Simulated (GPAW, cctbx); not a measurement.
# Al3GaN4: what bonding does to one electron reflection, worked out

Al3GaN4, P-43m (no. 215), a = 4.4592 Å, b = 4.4592 Å, c = 4.4592 Å, α = 90.00°, β = 90.00°, γ = 90.00°.

| atom | mult. | x | y | z |
| --- | --- | --- | --- | --- |
| Ga1 | 1 | 1/2 | 1/2 | 1/2 |
| Al1 | 3 | 0 | 0 | 1/2 |
| N1 | 4 | 0.2424 | 0.2424 | 0.7576 |

The cell is our own: ordered zincblende alloy in the eight-atom cube, 3 of 4 Ga sites given to Al.

A DFT run (GPAW, PBE, 600 eV, 5×5×5 k-points, Fermi–Dirac width 0.02 eV) gives the static X-ray structure factor of 020 as 32.704 e for the conventional cell; superposed free atoms give 33.804 e. **Problem.** Find the Fourier component V of the crystal potential and the two-beam extinction distance at 200 kV in both cases.

**1. Geometry**

The cell volume is Ω = 88.67 Å³ and d(020) = 2.2296 Å, so g = 1/d = 0.4485 Å⁻¹.

**2. The nuclei**

Electrons feel nuclei as well as electrons, so the nuclear charges are summed with the same phases.

Phase sums Σ exp(2πi h·x), turned so that the total is real and positive: Ga +1.000, Al +3.000, N -3.982. Then F_Z = 31 × (+1.000) + 13 × (+3.000) + 7 × (-3.982) = 42.13 e. The electron term has the same sign for this reflection.

**3. Mott–Bethe**

Poisson's equation, term by term, gives V = (e/4πε₀)(F_Z − F)/(πΩg²), with e/4πε₀ = 14.3996 V Å.

The prefactor is 14.3996 × 2.2296²/(π × 88.67) = 0.25697 V per electron. Free atoms: (42.13 − 33.804) × 0.25697 = 2.139 V. Crystal: (42.13 − 32.704) × 0.25697 = 2.422 V. F changes by -3.25 % and V by +13.2 %: the same 1.10 e is measured against F_Z − F = 8.3 e in place of F = 33.8 e.

**4. Extinction distance**

In the two-beam case ξ = 1/(λU) with U = 2γm₀eV/h², that is ξ = 150.41 V Å²/(γλV).

At 200 kV, λ = 0.02508 Å and γ = 1.3914. Free atoms: ξ = 2015 Å. Crystal: ξ = 1780 Å. The thickness fringes go as sin²(πt/ξ), so the two patterns slip by a quarter of a period when t|1/ξ₁ − 1/ξ₀| = 1/4, at t ≈ 381 nm. Thermal motion, absorption and many-beam coupling, left out here, change a real pattern.

**5. Answer**

V(020) is 2.42 V against 2.14 V, and ξ is 1780 against 2015 Å. Limits: static atoms, two beams.

What the underlying runs cost (Al3GaN4), on shared hosts:

| program | run | level | atoms | k-mesh | cutoff | hardware | wall time |
| --- | --- | --- | --- | --- | --- | --- | --- |
| GPAW | relaxation | PBE | 8 | 5×5×5 | 900 eV | 4 MPI ranks of Arm Neoverse V2 | 47 s |
| GPAW | SCF and density | PBE | 8 | 5×5×5 | 600 eV | 4 MPI ranks of Arm Neoverse V2 | 9 s |
| cctbx | structure factors | – | – | – | – | 1 thread of Arm Neoverse V2 | 0.3 s |

Each time is that of one step. Some steps read the files of earlier runs, which need not all be listed here.
